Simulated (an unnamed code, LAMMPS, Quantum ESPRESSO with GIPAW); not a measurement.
# Si13B4O32: from melt to NMR spectrum

Aim: build a small model, relax it by DFT, and compute the NMR parameters of every atom, sorted by its surroundings. The system is an amorphous boron-doped silica of 49 atoms, Si13B4O32.

**1. Melt and quench**

A glass has no crystal structure to start from, so one is made by melting and cooling. A pair potential does this in seconds, where DFT would need days.

13 SiO2 and 2 B2O3 are placed at random in a cube, melted at 2600 K and cooled at 20 K/ps under a pair potential with partial charges, then annealed from 600 K and put through a short minimisation. The parameters are a working set for making starting structures, not a validated force field for this composition.

Input file glass.data:

```
glass

49 atoms
3 atom types

0 8.9732 xlo xhi
0 8.9732 ylo yhi
0 8.9732 zlo zhi

Masses

1 28.085 # Si
2 10.810 # B
3 15.999 # O

Atoms # charge

1 1 1.8900 8.6833 6.8618 8.1435
2 1 1.8900 6.8376 2.8154 8.1754
3 1 1.8900 3.6207 2.7763 6.0934
4 1 1.8900 5.1930 2.8875 4.6774
5 1 1.8900 1.5144 5.1382 7.0618
6 1 1.8900 7.9947 8.0315 5.3173
7 1 1.8900 4.6505 8.8226 3.7377
8 1 1.8900 7.1209 4.9091 4.5884
9 1 1.8900 1.4876 0.4747 6.1825
10 1 1.8900 3.1188 5.8791 4.1495
11 1 1.8900 4.2863 2.6394 1.8623
12 1 1.8900 2.8661 7.7787 6.3691
13 1 1.8900 5.7201 1.4737 0.2484
14 2 1.4175 5.5266 8.1855 5.8071
15 2 1.4175 5.3601 0.1272 2.0773
16 2 1.4175 0.1833 3.7939 1.9833
17 2 1.4175 2.9530 1.4533 2.7612
18 3 -0.9450 4.1974 7.8301 1.3034
19 3 -0.9450 1.3687 3.3887 0.2075
20 3 -0.9450 0.9214 6.9599 0.6302
21 3 -0.9450 4.2730 8.4900 8.1725
22 3 -0.9450 6.7729 6.5334 1.1414
23 3 -0.9450 0.4266 0.7529 8.1847
24 3 -0.9450 8.8233 0.2860 2.1021
[... 22 lines left out ...]
47 3 -0.9450 1.9807 2.8735 1.9201
48 3 -0.9450 8.1140 2.1826 2.0534
49 3 -0.9450 1.5148 8.8366 4.0591
```

Input file in.glass:

```
units metal
atom_style charge
boundary p p p
read_data glass.data
pair_style hybrid/overlay coul/dsf 0.25 8.0 buck 7.0 pedone 4.0
pair_coeff * * coul/dsf
pair_coeff 1 1 pedone 0.0 1.0 1.0 20.0 # short-range wall
pair_coeff 1 2 buck 337.7 0.29 0.0 # Si-B
pair_coeff 1 2 pedone 0.0 1.0 1.0 20.0 # short-range wall
pair_coeff 1 3 buck 50306.1 0.161 46.2978 # Si-O
pair_coeff 1 3 pedone 0.0 1.0 1.0 0.3 # short-range wall
pair_coeff 2 2 buck 484.4 0.35 0.0 # B-B
pair_coeff 2 2 pedone 0.0 1.0 1.0 20.0 # short-range wall
pair_coeff 2 3 buck 206941.81 0.124 35.0018 # B-O
pair_coeff 2 3 pedone 0.0 1.0 1.0 0.3 # short-range wall
pair_coeff 3 3 buck 9022.79 0.265 85.0921 # O-O
pair_coeff 3 3 pedone 0.0 1.0 1.0 30.0 # short-range wall
neigh_modify every 1 delay 0 check yes one 4000
minimize 1e-6 1e-6 300 3000
reset_timestep 0
timestep 0.001
velocity all create 2600 5301 mom yes rot yes
thermo_style custom step temp pe press vol density
thermo 5000
fix 1 all nvt temp 2600 2600 0.1
run 20000
unfix 1
timestep 0.002
thermo 4791
dump 1 all custom 11500 quench.dump id type xs ys zs
dump_modify 1 sort id
fix 2 all nvt temp 2600 300 0.1
run 57500
unfix 2
undump 1
thermo 2500
fix 3 all nvt temp 600 300 0.1
run 15000
unfix 3

minimize 1e-10 1e-8 2000 20000
write_dump all custom final.dump id type xs ys zs modify sort id
```

Run with:

```console
lmp -in in.glass -log none -nocite
```

Numbers of over 12 decimals in the logs are rounded to 6 here.

Output:

```text
LAMMPS
  orthogonal box = (0 0 0) to (8.9732 8.9732 8.9732)
  49 atoms
   Step          Temp          E_pair         E_mol          TotEng         Press
         0   0             -132.92015      0             -132.92015      536326.11
       188   0             -587.69619      0             -587.69619     -72480.494
188 steps with 49 atoms
Minimization stats:
  Stopping criterion = energy tolerance
  Energy initial, next-to-last, final =
     -132.920152838799  -587.695650865001  -587.696192318175
   Step          Temp          PotEng         Press          Volume        Density
         0   2600          -587.69619     -48632.257      722.50697      2.1151568
      5000   2879.7777     -565.40027     -31410.18       722.50697      2.1151568
     10000   2544.389      -570.90727     -38529.357      722.50697      2.1151568
     15000   2187.8961     -571.75219     -36381.036      722.50697      2.1151568
     20000   2929.085      -573.19955      35030.531      722.50697      2.1151568
20000 steps with 49 atoms
   Step          Temp          PotEng         Press          Volume        Density
     20000   2929.085      -573.19955      35030.531      722.50697      2.1151568
     23955   2340.893      -574.94624     -14345.819      722.50697      2.1151568
     28746   2288.6617     -577.23851     -9901.0705      722.50697      2.1151568
     33537   1925.4534     -577.39385     -14691.912      722.50697      2.1151568
     38328   1704.5268     -581.21979     -42341.041      722.50697      2.1151568
     43119   1881.3661     -582.93382     -12594.741      722.50697      2.1151568
     47910   1380.7978     -581.78578      4433.8563      722.50697      2.1151568
     52701   1308.4091     -583.26305      7197.7578      722.50697      2.1151568
     57492   906.45105     -584.75712      20362.293      722.50697      2.1151568
     62283   1062.9032     -586.62766     -2923.9424      722.50697      2.1151568
     67074   738.74522     -587.1551       14919.486      722.50697      2.1151568
     71865   604.81736     -588.11579     -14831.703      722.50697      2.1151568
     76656   316.40464     -589.76286     -641.04948      722.50697      2.1151568
     77500   275.398       -590.2353      -19387.721      722.50697      2.1151568
57500 steps with 49 atoms
   Step          Temp          PotEng         Press          Volume        Density
     77500   275.398       -590.2353      -19387.721      722.50697      2.1151568
     80000   570.41861     -587.83079     -2691.6805      722.50697      2.1151568
     82500   417.9764      -588.81959     -8679.4289      722.50697      2.1151568
     85000   445.95426     -589.07206     -20433.782      722.50697      2.1151568
     87500   357.27483     -589.1639       4122.6651      722.50697      2.1151568
     90000   387.34353     -589.68549     -28237.994      722.50697      2.1151568
     92500   307.99155     -590.28865     -7670.1971      722.50697      2.1151568
15000 steps with 49 atoms
   Step          Temp          PotEng         Press          Volume        Density
     92500   307.99155     -590.28865     -7670.1971      722.50697      2.1151568
     92551   307.99155     -591.91462     -12255.082      722.50697      2.1151568
51 steps with 49 atoms
Minimization stats:
  Stopping criterion = linesearch alpha is zero
  Energy initial, next-to-last, final =
     -590.288647349019  -591.914617842096  -591.914617842096
```

**2. Relaxing the model**

Shieldings move by ppm for hundredths of an ångström, so the atoms must first be relaxed by DFT. Cell and atoms are free.

This step: DFT, PBE, plane waves, PAW, scalar-relativistic, relaxation; PAW set soft_1 (unnamed code).

Input file input.yaml:

```yaml
crystal:
  lattice:
    - [8.9732, 0.0, 0.0]
    - [0.0, 8.9732, 0.0]
    - [0.0, 0.0, 8.9732]
  atoms:
    - { symbol: Si, position: [0.002734, 0.685884, 0.94857] }
    - { symbol: Si, position: [0.914976, 0.371013, 0.479731] }
    - { symbol: Si, position: [0.472634, 0.601887, 0.753015] }
    - { symbol: Si, position: [0.559608, 0.355967, 0.514479] }
    - { symbol: Si, position: [0.227651, 0.442744, 0.94864] }
    - { symbol: Si, position: [0.788332, 0.921632, 0.450058] }
    - { symbol: Si, position: [0.554475, 0.751751, 0.22696] }
    - { symbol: Si, position: [0.03212, 0.690991, 0.58531] }
    - { symbol: Si, position: [0.100421, 0.1965, 0.711122] }
    - { symbol: Si, position: [0.369972, 0.789593, 0.503347] }
    - { symbol: Si, position: [0.398627, 0.262392, 0.210935] }
    - { symbol: Si, position: [0.109774, 0.014068, 0.993779] }
    - { symbol: Si, position: [0.474368, 0.021045, 0.995023] }
    - { symbol: B, position: [0.593917, 0.069681, 0.68075] }
    - { symbol: B, position: [0.686796, 0.620436, 0.996848] }
    - { symbol: B, position: [0.957971, 0.148454, 0.261808] }
    - { symbol: B, position: [0.290824, 0.09445, 0.452429] }
    - { symbol: O, position: [0.511885, 0.868005, 0.089779] }
    - { symbol: O, position: [0.966179, 0.291249, 0.323745] }
    - { symbol: O, position: [0.082979, 0.534526, 0.00787] }
    - { symbol: O, position: [0.291347, 0.035373, 0.98567] }
    - { symbol: O, position: [0.479887, 0.480223, 0.618405] }
    - { symbol: O, position: [0.053658, 0.062911, 0.826043] }
    - { symbol: O, position: [0.282902, 0.157911, 0.310763] }
    - { symbol: O, position: [0.314427, 0.365361, 0.087787] }
    - { symbol: O, position: [0.735189, 0.393552, 0.487944] }
    - { symbol: O, position: [0.616841, 0.590228, 0.862057] }
    - { symbol: O, position: [0.551063, 0.036651, 0.827818] }
    - { symbol: O, position: [0.680046, 0.831459, 0.333529] }
    - { symbol: O, position: [0.19861, 0.744495, 0.539138] }
    - { symbol: O, position: [0.078518, 0.836416, 0.014018] }
    - { symbol: O, position: [0.613082, 0.607158, 0.132855] }
    - { symbol: O, position: [0.912526, 0.809325, 0.519049] }
    - { symbol: O, position: [0.999067, 0.527794, 0.512829] }
    - { symbol: O, position: [0.017706, 0.682946, 0.766628] }
    - { symbol: O, position: [0.512997, 0.157207, 0.112687] }
    - { symbol: O, position: [0.378125, 0.967402, 0.468973] }
    - { symbol: O, position: [0.828421, 0.682511, 0.995329] }
    - { symbol: O, position: [0.485893, 0.341397, 0.349517] }
    - { symbol: O, position: [0.176088, 0.320942, 0.822009] }
    - { symbol: O, position: [0.330995, 0.565424, 0.860634] }
    - { symbol: O, position: [0.425768, 0.711123, 0.348838] }
    - { symbol: O, position: [0.693135, 0.986783, 0.593027] }
    - { symbol: O, position: [0.459651, 0.756189, 0.658336] }
    - { symbol: O, position: [0.957226, 0.263281, 0.621894] }
    - { symbol: O, position: [0.877025, 0.046449, 0.348593] }
    - { symbol: O, position: [0.544747, 0.201568, 0.612347] }
    - { symbol: O, position: [0.023096, 0.106288, 0.126824] }
    - { symbol: O, position: [0.211592, 0.146554, 0.57504] }
  symmetry: { detect: false }
kpoints:
  mp_grid: { grid: [2, 2, 2] }
scf:
  occupations: { method: fermi_dirac, width: 0.05 }
hamiltonian:
  xc: pbe
  pseudopotentials: { kind: paw, paw: { folder: soft_1 } }
output:
  forces: true
  stress: true
relax:
  f_tol: 0.04
  max_steps: 100
  escape_saddle: false
  cell: { stress_tol: 0.4, fix: [] }
```

Run with:

```console
dft run input.yaml --threads 4 --pin off --max-ram 16384MiB --backend cpu --events-out ev --progress --plain --runs-dir out
```

Output:

```text
Engine: dft, aarch64-unknown-linux-gnu
Pseudopotentials: kind: paw
Pseudopotential: Si, paw, valence charge 4, recommended cutoff 420 eV (normal), soft_1/Si.paw
Pseudopotential: B, paw, valence charge 3, recommended cutoff 420 eV (normal), soft_1/B.paw
Pseudopotential: O, paw, valence charge 6, recommended cutoff 420 eV (normal), soft_1/O.paw
Functional definition: PBE
  parameter kappa = 0.804
  parameter beta = 0.066725
  exchange = pbe_x(kappa = kappa, mu = beta*pi^2/3)
  correlation = pbe_c(beta = beta)
Crystal: 49 atoms, lattice volume = 722.507 Å³
Basis set: ecut = 420 eV, 13997 PW (Γ), exchange–correlation on 120×120×120 points (8 copies of the dense FFT grid, shifted against one another)
Bands: 177, of which v1, the nominal top of the filled ones, is band 128 counted from 1 (127 counted from 0)
Symmetry: 1 space group operations
k-points: 8
Non-local potential: Si, projectors of the file, l = 0: 2, l = 1: 2, l = 2: 1
Non-local potential: B, projectors of the file, l = 0: 2, l = 1: 2, l = 2: 1
Non-local potential: O, projectors of the file, l = 0: 2, l = 1: 2, l = 2: 1
PAW form: soft (Blöchl's): semilocal exchange-correlation on the pseudo side does not see the compensation charge
PAW one-centre angular grid: Si, 110 points (default); XC on 64 Gauss nodes
PAW one-centre angular grid: B, 110 points (default); XC on 64 Gauss nodes
PAW one-centre angular grid: O, 110 points (default); XC on 64 Gauss nodes
Initial density: superposition of atomic densities (chi_scale 0.1, normalization cell, long waves kept (reshape's long-wave potential 0.05 eV rms))
Initial wavefunctions: pseudopotential atomic-orbital guess
Functional: x = pbe(κ = 0.804, μ = 0.219515), c = pbe(β = 0.066725)
SCF iter   1: F=—  HF=-27122.745961 eV  |F-HF|=—  |Δ(HF+E_count)|=         —  Δρ=1.19e-1  dr2=9.38e1  ethr=3.10e-3  ⟨swp⟩=6.0  Hψ=6348  notcnv=0  defer=184
preconditioner: auto → Resta (q_TF=auto, 2.295 Å⁻¹)  ε∞=2.6  [insulator: Δε(μ)=6.676 eV  Ē_g=17.532 eV  σ=0.050 eV  W_gap=1.00  n_scr=146 (ndim 8)  ℏωp=22.1 eV  f_vac=0.153  D(μ)=0.00/eV (n_scr^D=0)  ε∞_Penn≈2.6]
SCF iter   2: F=—  HF=-27097.179217 eV  |F-HF|=—  |Δ(HF+E_count)|=    2.56e1  Δρ=4.11e-2  dr2=5.23e0  ethr=3.10e-3  ⟨swp⟩=3.1  Hψ=3456  notcnv=0  defer=338
SCF iter   3: F=—  HF=-27096.626597 eV  |F-HF|=—  |Δ(HF+E_count)|=   5.53e-1  Δρ=1.96e-2  dr2=1.68e0  ethr=2.04e-3  ⟨swp⟩=2.2  Hψ=1134  notcnv=0  defer=338
SCF iter   4: F=—  HF=-27096.616295 eV  |F-HF|=—  |Δ(HF+E_count)|=   1.03e-2  Δρ=3.00e-3  dr2=5.67e-2  ethr=6.55e-4  ⟨swp⟩=4.2  Hψ=2199  notcnv=0  defer=338
SCF iter   5: F=—  HF=-27096.621192 eV  |F-HF|=—  |Δ(HF+E_count)|=   4.90e-3  Δρ=1.40e-3  dr2=1.24e-2  ethr=2.21e-5  ⟨swp⟩=2.4  Hψ=2620  notcnv=0  defer=343
SCF iter   6: F=—  HF=-27096.625007 eV  |F-HF|=—  |Δ(HF+E_count)|=   3.82e-3  Δρ=3.92e-4  dr2=1.69e-3  ethr=4.83e-6  ⟨swp⟩=2.0  Hψ=2069  notcnv=0  defer=343
SCF iter   7: F=—  HF=-27096.625781 eV  |F-HF|=—  |Δ(HF+E_count)|=   7.74e-4  Δρ=1.43e-4  dr2=1.81e-4  ethr=6.60e-7  ⟨swp⟩=2.0  Hψ=1824  notcnv=0  defer=343
SCF iter   8: F=—  HF=-27096.625779 eV  |F-HF|=—  |Δ(HF+E_count)|=   2.36e-6  Δρ=8.92e-5  dr2=4.70e-5  ethr=7.08e-8  ⟨swp⟩=2.0  Hψ=2010  notcnv=0  defer=343
SCF iter   9: F=—  HF=-27096.625532 eV  |F-HF|=—  |Δ(HF+E_count)|=   2.46e-4  Δρ=2.09e-5  dr2=2.85e-6  ethr=1.84e-8  ⟨swp⟩=2.0  Hψ=2129  notcnv=0  defer=343
SCF iter  10: F=—  HF=-27096.625530 eV  |F-HF|=—  |Δ(HF+E_count)|=   2.23e-6  Δρ=7.02e-6  dr2=3.42e-7  ethr=1.11e-9  ⟨swp⟩=2.0  Hψ=1994  notcnv=0  defer=343
SCF iter  11: F=—  HF=-27096.625530 eV  |F-HF|=—  |Δ(HF+E_count)|=   2.82e-7  Δρ=4.20e-6  dr2=1.02e-7  ethr=3.91e-11  ⟨swp⟩=5.0  Hψ=5204  notcnv=0
SCF iter  12: F=-27096.625530 eV  HF=-27096.625530 eV  |F-HF|=3.60e-9  |Δ(HF+E_count)|=   5.16e-8  Δρ=1.01e-6  dr2=7.80e-9  ethr=3.91e-11  ⟨swp⟩=4.0  Hψ=4264  notcnv=0
[...]
E_band       = -1580.497475
  E_kinetic    = 6255.872095
  E_local      = -19561.354838  (includes V_loc(G=0)·N_el)
  E_nonlocal   = 1993.861590
  E_hartree    = 7451.454753
  E_xc         = -3161.748470
  E_vxc        = -3706.055510  (∫ρ·V_xc dr)
  E_paw        = -12207.873423  (= ΣΔE_a)
  E_vpaw       = -1465.756523  (= ΣTr[D̂ρ^β])
  E_aug_tail   = 0.026549  (compensation charges beyond the density's cutoff)
  E_ewald      = -7869.708584
  E_smearing   = -0.000000  (= −TS)
  E_closure    = -0.000000  (closes the sum)
  Σ components = -27099.470328   (vs F -27099.470328, Δ=0.00e0)
--- Forces (eV/Å), atoms counted from 1 ---
  atom   1  Si     0.00240024    -0.01107487     0.00044403
  atom   2  Si     0.00098265    -0.00493099     0.00539297
  atom   3  Si    -0.01014025    -0.00572080    -0.00191593
  atom   4  Si     0.00015588    -0.00249459     0.00411532
  atom   5  Si     0.00357487    -0.00054876    -0.00038520
  atom   6  Si     0.00088145     0.00053143     0.00067489
  atom   7  Si     0.00002862    -0.00481721    -0.01444260
  atom   8  Si     0.00212563    -0.00397968     0.00435247
  atom   9  Si    -0.01151382    -0.00215481     0.00724614
  atom  10  Si     0.00125019    -0.00462774     0.00081752
  atom  11  Si     0.00657273    -0.00894667    -0.00113738
  atom  12  Si    -0.00404969     0.00525055    -0.00466192
  atom  13  Si    -0.00122265     0.00085040     0.00688895
  atom  14  B     -0.00461805     0.00978411    -0.00850594
[...]
atom  45  O     -0.00252458     0.00199326    -0.00174080
  atom  46  O      0.00126250     0.00160534     0.00540557
  atom  47  O      0.00520248     0.00030633     0.00455885
  atom  48  O      0.00045563    -0.00146255    -0.00048527
  atom  49  O     -0.00052246     0.00274292     0.00136429
  max |Σ_I F_I| component: 2.11e-5 eV/Å
--- Stress (GPa, compression-positive) ---
        0.033315       0.016092      -0.002434
        0.016096       0.029382       0.001482
       -0.002437       0.001495      -0.032119
  P = ⅓ Tr σ = 0.0102 GPa (0.102 kbar)
--- Relaxed structure (22 steps of the walk, 18 accepted, 2 SCFs on fresh bases) ---
  F+E_penalty+E_count = -27099.47032772 eV   max|allowed force component| = 1.444e-2 eV/Å   (the final SCF, on the basis selected at the relaxed cell)
  cell:  # Å, volume = 716.9438 Å³
    - [9.367861, 0.168378, 0.196915]
    - [0.168378, 9.390095, 0.030213]
    - [0.196915, 0.030213, 8.157164]
  atoms:
    - { symbol: Si, position: [0.00250489, 0.682332, 0.931587] }
    - { symbol: Si, position: [0.915704, 0.377731, 0.479172] }
    - { symbol: Si, position: [0.472339, 0.572784, 0.758160] }
    - { symbol: Si, position: [0.581369, 0.338215, 0.504795] }
    - { symbol: Si, position: [0.226396, 0.451885, 0.993681] }
    - { symbol: Si, position: [0.802741, 0.916880, 0.447679] }
    - { symbol: Si, position: [0.576983, 0.791894, 0.218122] }
    - { symbol: Si, position: [0.035379, 0.677456, 0.541625] }
    - { symbol: Si, position: [0.102791, 0.230651, 0.737173] }
    - { symbol: Si, position: [0.339299, 0.783761, 0.507150] }
    - { symbol: Si, position: [0.390897, 0.262226, 0.224415] }
    - { symbol: Si, position: [0.102613, -0.000715092, 0.992719] }
    - { symbol: Si, position: [0.444064, 0.031065, 0.983715] }
    - { symbol: B, position: [0.598660, 0.053199, 0.663473] }
    - { symbol: B, position: [0.692314, 0.635356, 0.965244] }
    - { symbol: B, position: [0.960613, 0.141259, 0.283073] }
    - { symbol: B, position: [0.283541, 0.090071, 0.489413] }
    - { symbol: O, position: [0.533128, 0.920612, 0.095959] }
    - { symbol: O, position: [0.977191, 0.281973, 0.321689] }
    - { symbol: O, position: [0.097305, 0.568158, 0.035901] }
    - { symbol: O, position: [0.276768, -0.011457, 0.985498] }
    - { symbol: O, position: [0.486143, 0.444847, 0.624985] }
    - { symbol: O, position: [0.047761, 0.088356, 0.833028] }
    - { symbol: O, position: [0.329315, 0.128458, 0.333718] }
    - { symbol: O, position: [0.269615, 0.378370, 0.167333] }
    - { symbol: O, position: [0.742817, 0.392896, 0.483697] }
    - { symbol: O, position: [0.633014, 0.598835, 0.821341] }
    - { symbol: O, position: [0.515248, 0.026497, 0.800288] }
    - { symbol: O, position: [0.719367, 0.834634, 0.309563] }
    - { symbol: O, position: [0.195460, 0.702703, 0.464858] }
    - { symbol: O, position: [0.037489, 0.842152, -0.011441] }
[...]
- { symbol: O, position: [0.965562, 0.307207, 0.652522] }
    - { symbol: O, position: [0.862381, 0.066393, 0.375422] }
    - { symbol: O, position: [0.579338, 0.177253, 0.577315] }
    - { symbol: O, position: [0.043445, 0.081195, 0.158139] }
    - { symbol: O, position: [0.222286, 0.192477, 0.591268] }
[key lines of the parts left out:]
SCF converged after 4 iterations
Free energy (F): -27099.470328 eV
Fermi energy:    3.631931 eV
```

It took 7.6 min on 4 threads of Arm Neoverse V1, shared host; peak memory 2.9 GiB.

(Continued in part 2 of 4.)

[Banner, clock, file and message-heading lines were taken out of the pw.x and gipaw.x logs.]

[Logs are printed without paths, hosts, clocks, repeated set-up lines and the standing remarks that a program may print on its own settings, such as how far it seeks lower states.]

[Hosts, paths, dates, database ids (printed as entryN), source tags and the programs' standing remarks are cut or masked in the printed files.]

[Where a shifted k mesh is named, it is that of the shielding runs; field gradients and relaxations by the unnamed code can have run on the unshifted mesh.]

[This study's Quantum ESPRESSO runs used a patched development version (8.0dev).]
